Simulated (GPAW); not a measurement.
# Screening of a field by 2H-TiBr2 monolayer, part 2 of 2

Aim: the dipole that a field along the normal induces in 2H-TiBr2 monolayer.

GPAW 26.7.0; GPAW, PAW setups; layer in a repeated cell with vacuum, relaxation of atoms and in-plane cell (the session's first sound run).

So far, upper work function (eV): step 3 (the slab's potential) 3.54.

### Step 4. In a field

A uniform field along the normal polarises the slab; the atoms stay fixed, so this is the electronic response alone.

File run.py:

```python
import json
import numpy as np
from ase import Atoms
from gpaw import GPAW, PW
from gpaw.external import ConstantElectricField

slab = Atoms(
    ['Br', 'Ti', 'Br'],
    positions=[
        [0.00000, 2.00138, 9.00000],
        [0.00000, 0.00000, 10.69541],
        [0.00000, 2.00138, 12.39083]],
    cell=[[3.46648, 0.0, 0.0], [-1.73324, 3.00206, 0.0], [0.0, 0.0, 21.3908]],
    pbc=[True, True, False])

slab.calc = GPAW(mode=PW(400), xc='PBE', kpts={'size': (9, 9, 1), 'gamma': True},
                 occupations={'name': 'fermi-dirac', 'width': 0.05}, nbands='160%',
                 convergence={'density': 1e-05}, maxiter=200,
                 poissonsolver={'dipolelayer': 'xy'},
                 external=ConstantElectricField(-0.2, [0, 0, 1]),
                 symmetry={'tolerance': 1e-3}, txt='slab.txt')
result = {}
energy = slab.get_potential_energy()
fermi = slab.calc.get_fermi_level()
v = slab.calc.get_electrostatic_potential().mean((0, 1)) - fermi
n = slab.calc.get_pseudo_density().mean((0, 1))
L = slab.cell[2, 2]
z = np.arange(len(v)) * L / len(v)
low, high = slab.positions[:, 2].min(), slab.positions[:, 2].max()
below, above = np.interp([low - 6.8, high + 6.8], z, v)
slopes = [np.interp(x, z, np.gradient(v, z)) for x in (low - 6.8, high + 6.8)]
eps = np.array([[slab.calc.get_eigenvalues(k, s) for k in range(len(slab.calc.get_ibz_k_points()))]
                for s in range(slab.calc.get_number_of_spins())]) - fermi
top, bottom = eps[eps < 0].max(), eps[eps > 0].min()
dipole = slab.get_dipole_moment()[2]
print(f'energy {energy:.4f} eV, Fermi level {fermi:.4f} eV, dipole {dipole:.5f} e A')
print(f'potential 6.8 A off the faces, from the Fermi level: lower {below:.4f} eV, upper {above:.4f} eV')
print(f'slope of the potential there: lower {slopes[0]:.5f}, upper {slopes[1]:.5f} eV/A')
print(f'nearest levels on the mesh: {top:.4f} and {bottom:.4f} eV')
print('magnetic moment', round(slab.get_magnetic_moment(), 3))
result.update(energy=energy, fermi=fermi, dipole=dipole, below=below, above=above, slopes=slopes, edges=[top, bottom],
              z=z.tolist(), v=v.tolist(), n=n.tolist(), positions=slab.positions.tolist(),
              forces=slab.get_forces(apply_constraint=False).tolist(), moments=slab.get_magnetic_moments().tolist())
json.dump(result, open('result.json', 'w'))
```

The run is started by

```bash
$ OMP_NUM_THREADS=1 OPENBLAS_NUM_THREADS=1 python run.py
```

It took 29 s on 1 thread of AMD EPYC 9R14 (Zen 4), shared host; peak memory 0.26 GiB.

This step gave:

```yaml
dipole_along_the_normal: -0.05961 e·Å
levels_nearest_the_fermi_level_on_the_mesh: -0.3542, 0.4368 eV from the Fermi level
potential_below_the_slab_the_applied_field_s_own_ramp_left_out: 3.028 eV from the Fermi level
potential_above_the_slab_the_applied_field_s_own_ramp_left_out: 4.064 eV from the Fermi level
```

Electrostatic potential energy of an electron (without an applied field's), less the Fermi level, planar mean against z:

```
z (Å)  electrostatic potential energy of an electron (without an applied field's), less the Fermi level, planar mean (eV)
  0.0                                                                                                                3.55
  0.5                                                                                                                3.03
  1.0                                                                                                                3.03
  1.5                                                                                                                3.03
  2.0                                                                                                                3.03
  2.5                                                                                                                3.03
  3.0                                                                                                                3.03
  3.5                                                                                                                3.03
  4.0                                                                                                                3.03
  4.5                                                                                                                3.03
  5.0                                                                                                                3.03
  5.5                                                                                                                3.03
  6.0                                                                                                                3.02
  6.5                                                                                                                3.01
  7.0                                                                                                                2.94
  7.5                                                                                                                2.61
  8.0                                                                                                               0.888
  8.5                                                                                                               -6.70
  9.0                                                                                                               -17.2
  9.5                                                                                                               -8.21
 10.0                                                                                                               -5.24
 10.5                                                                                                               -12.9
 11.0                                                                                                               -11.0
 11.5                                                                                                               -4.42
 12.0                                                                                                               -10.2
 12.5                                                                                                               -15.7
 13.0                                                                                                               -3.38
 13.5                                                                                                                2.46
 14.0                                                                                                                3.73
 14.5                                                                                                                3.99
 15.0                                                                                                                4.05
 15.5                                                                                                                4.06
 16.0                                                                                                                4.06
 16.5                                                                                                                4.06
 17.0                                                                                                                4.06
 17.5                                                                                                                4.06
 18.0                                                                                                                4.06
 18.5                                                                                                                4.06
 19.0                                                                                                                4.06
 19.5                                                                                                                4.06
 20.0                                                                                                                4.06
 20.5                                                                                                                4.06
 21.0                                                                                                                4.03
```

The dipole is now -0.0596 e Å, against 2.7e-4 in the run without a field.

### Step 5. In a field

run.py, as its differences from that of step 4:

```diff
@@ -19,3 +19,3 @@
                  poissonsolver={'dipolelayer': 'xy'},
-                 external=ConstantElectricField(-0.2, [0, 0, 1]),
+                 external=ConstantElectricField(-0.1, [0, 0, 1]),
                  symmetry={'tolerance': 1e-3}, txt='slab.txt')
```

The job ended after 29 s (1 thread; peak memory 0.26 GiB).

This step gave:

```yaml
dipole_along_the_normal: -0.02979 e·Å
levels_nearest_the_fermi_level_on_the_mesh: -0.3546, 0.4372 eV from the Fermi level
potential_below_the_slab_the_applied_field_s_own_ramp_left_out: 3.284 eV from the Fermi level
potential_above_the_slab_the_applied_field_s_own_ramp_left_out: 3.802 eV from the Fermi level
```

The electrostatic potential energy of an electron (without an applied field's), less the Fermi level, planar mean by z:

```
z (Å)  electrostatic potential energy of an electron (without an applied field's), less the Fermi level, planar mean (eV)
    0                                                                                                                3.54
    1                                                                                                                3.28
    2                                                                                                                3.28
    3                                                                                                                3.28
    4                                                                                                                3.28
    5                                                                                                                3.28
    6                                                                                                                3.28
    7                                                                                                                3.20
    8                                                                                                                1.12
    9                                                                                                               -17.1
   10                                                                                                               -5.18
   11                                                                                                               -11.1
   12                                                                                                               -10.3
   13                                                                                                               -3.58
   14                                                                                                                3.48
   15                                                                                                                3.79
   16                                                                                                                3.80
   17                                                                                                                3.80
   18                                                                                                                3.80
   19                                                                                                                3.80
   20                                                                                                                3.80
   21                                                                                                                3.79
```

The dipole is now -0.0298 e Å, against 2.7e-4 in the run without a field.

### Step 6. In a field

run.py, as its differences from that of step 5:

```diff
@@ -19,3 +19,3 @@
                  poissonsolver={'dipolelayer': 'xy'},
-                 external=ConstantElectricField(-0.1, [0, 0, 1]),
+                 external=ConstantElectricField(-0.05, [0, 0, 1]),
                  symmetry={'tolerance': 1e-3}, txt='slab.txt')
```

Run time: 28 s. Hardware: 1 thread; peak memory 0.26 GiB.

### Step 7. In a field

run.py, as its differences from that of step 6:

```diff
@@ -19,3 +19,3 @@
                  poissonsolver={'dipolelayer': 'xy'},
-                 external=ConstantElectricField(-0.05, [0, 0, 1]),
+                 external=ConstantElectricField(0.05, [0, 0, 1]),
                  symmetry={'tolerance': 1e-3}, txt='slab.txt')
```

It took 28 s on 1 thread; peak memory 0.27 GiB.

Electrostatic potential energy of an electron (without an applied field's), less the Fermi level, planar mean against z:

z (Å), electrostatic potential energy of an electron (without an applied field's), less the Fermi level, planar mean (eV) and a bar from the least value:
```
        0        3.5 ##############################
        1        3.7 ##############################
        2        3.7 ##############################
        3        3.7 ##############################
        4        3.7 ##############################
        5        3.7 ##############################
        6        3.7 ##############################
        7        3.6 ##############################
        8        1.5 ###########################
        9      -16.8 
       10       -5.1 #################
       11      -11.1 ########
       12      -10.5 #########
       13       -3.9 ###################
       14        3.1 #############################
       15        3.4 ##############################
       16        3.4 ##############################
       17        3.4 ##############################
       18        3.4 ##############################
       19        3.4 ##############################
       20        3.4 ##############################
       21        3.4 ##############################
```

### Step 8. Field on

run.py, as its differences from that of step 7:

```diff
@@ -19,3 +19,3 @@
                  poissonsolver={'dipolelayer': 'xy'},
-                 external=ConstantElectricField(0.05, [0, 0, 1]),
+                 external=ConstantElectricField(0.1, [0, 0, 1]),
                  symmetry={'tolerance': 1e-3}, txt='slab.txt')
```

Wall time 29 s (1 thread); peak memory 0.27 GiB.

The dipole is now 0.0298 e Å, against 2.7e-4 in the run without a field.

### Step 9. In a field

run.py, as its differences from that of step 8:

```diff
@@ -19,3 +19,3 @@
                  poissonsolver={'dipolelayer': 'xy'},
-                 external=ConstantElectricField(0.1, [0, 0, 1]),
+                 external=ConstantElectricField(0.2, [0, 0, 1]),
                  symmetry={'tolerance': 1e-3}, txt='slab.txt')
```

Wall time 28 s (1 thread); peak memory 0.27 GiB.

The dipole is now 0.0596 e Å, against 2.7e-4 in the run without a field.

### Step 10. In a field

run.py, as its differences from that of step 9:

```diff
@@ -19,3 +19,3 @@
                  poissonsolver={'dipolelayer': 'xy'},
-                 external=ConstantElectricField(0.2, [0, 0, 1]),
+                 external=ConstantElectricField(0.3, [0, 0, 1]),
                  symmetry={'tolerance': 1e-3}, txt='slab.txt')
```

It took 28 s on 1 thread; peak memory 0.26 GiB.

The dipole is now 0.0895 e Å, against 2.7e-4 in the run without a field.

### Step 11. The series

The members are put on one axis.

This step: induced dipole against applied field (GPAW 26.7.0).

The dipole along the normal by field:

```
field (V/Å)  dipole along the normal (e·Å)
     -0.200                        -0.0596
     -0.100                        -0.0298
     -0.050                        -0.0149
      0.000                         2.7e-4
      0.050                         0.0149
      0.100                         0.0298
      0.200                         0.0596
      0.300                         0.0895
```

### Step 12. Summary of results

```yaml
work_function_upper_and_lower_face_fermi_level_placed_in_the_gap_by_the_smearing: 3.540 and 3.545 eV
ionisation_energy_from_the_upper_face_highest_filled_level_on_the_mesh: 3.89 eV
electron_affinity_from_the_upper_face_lowest_empty_kohn_sham_level_on_the_mesh: 3.10 eV
dipole_along_the_normal: 2.7e-4 e Å
induced_dipole_per_field: 0.298 e Å per V/Å
out_of_plane_polarisability_per_area_alpha_eps_0_a: 5.18 Å
```

The field induces 0.298 e Å per V/Å, a polarisable thickness α/(ε0 A) of 5.18 Å beside 3.39 Å between the outermost nuclei. A perfect conductor would give the distance between its two image planes; a dielectric of thickness t gives t(1 - 1/ε). The levels nearest the Fermi level on the mesh lie 0.792 eV apart, so the slab is gapped there: the smearing puts the Fermi level inside the gap, and from either face the ionisation energy is the work function plus 0.35 eV. Both are Kohn-Sham levels on the mesh, and semilocal gaps are too small, so the affinity tends to come out too large and the ionisation energy too small. The induced dipole is linear in the field over this range. The starting lattice was a guess from atomic radii; the relaxation moved it by -4 %. The small printed dipole stands for a step of -4.7 meV from the lower to the upper face, and the probes find -5.3 meV; values this small are near the numerical noise of both. The layer's cell and atoms come from the relaxation; spin-orbit coupling and temperature are left out.

[Logs are printed without paths, hosts, clocks, repeated set-up lines and the standing remarks that a program may print on its own settings, such as how far it seeks lower states.]

[Hosts, paths, dates, database ids (printed as entryN), source tags and the programs' standing remarks are cut or masked in the printed files.]
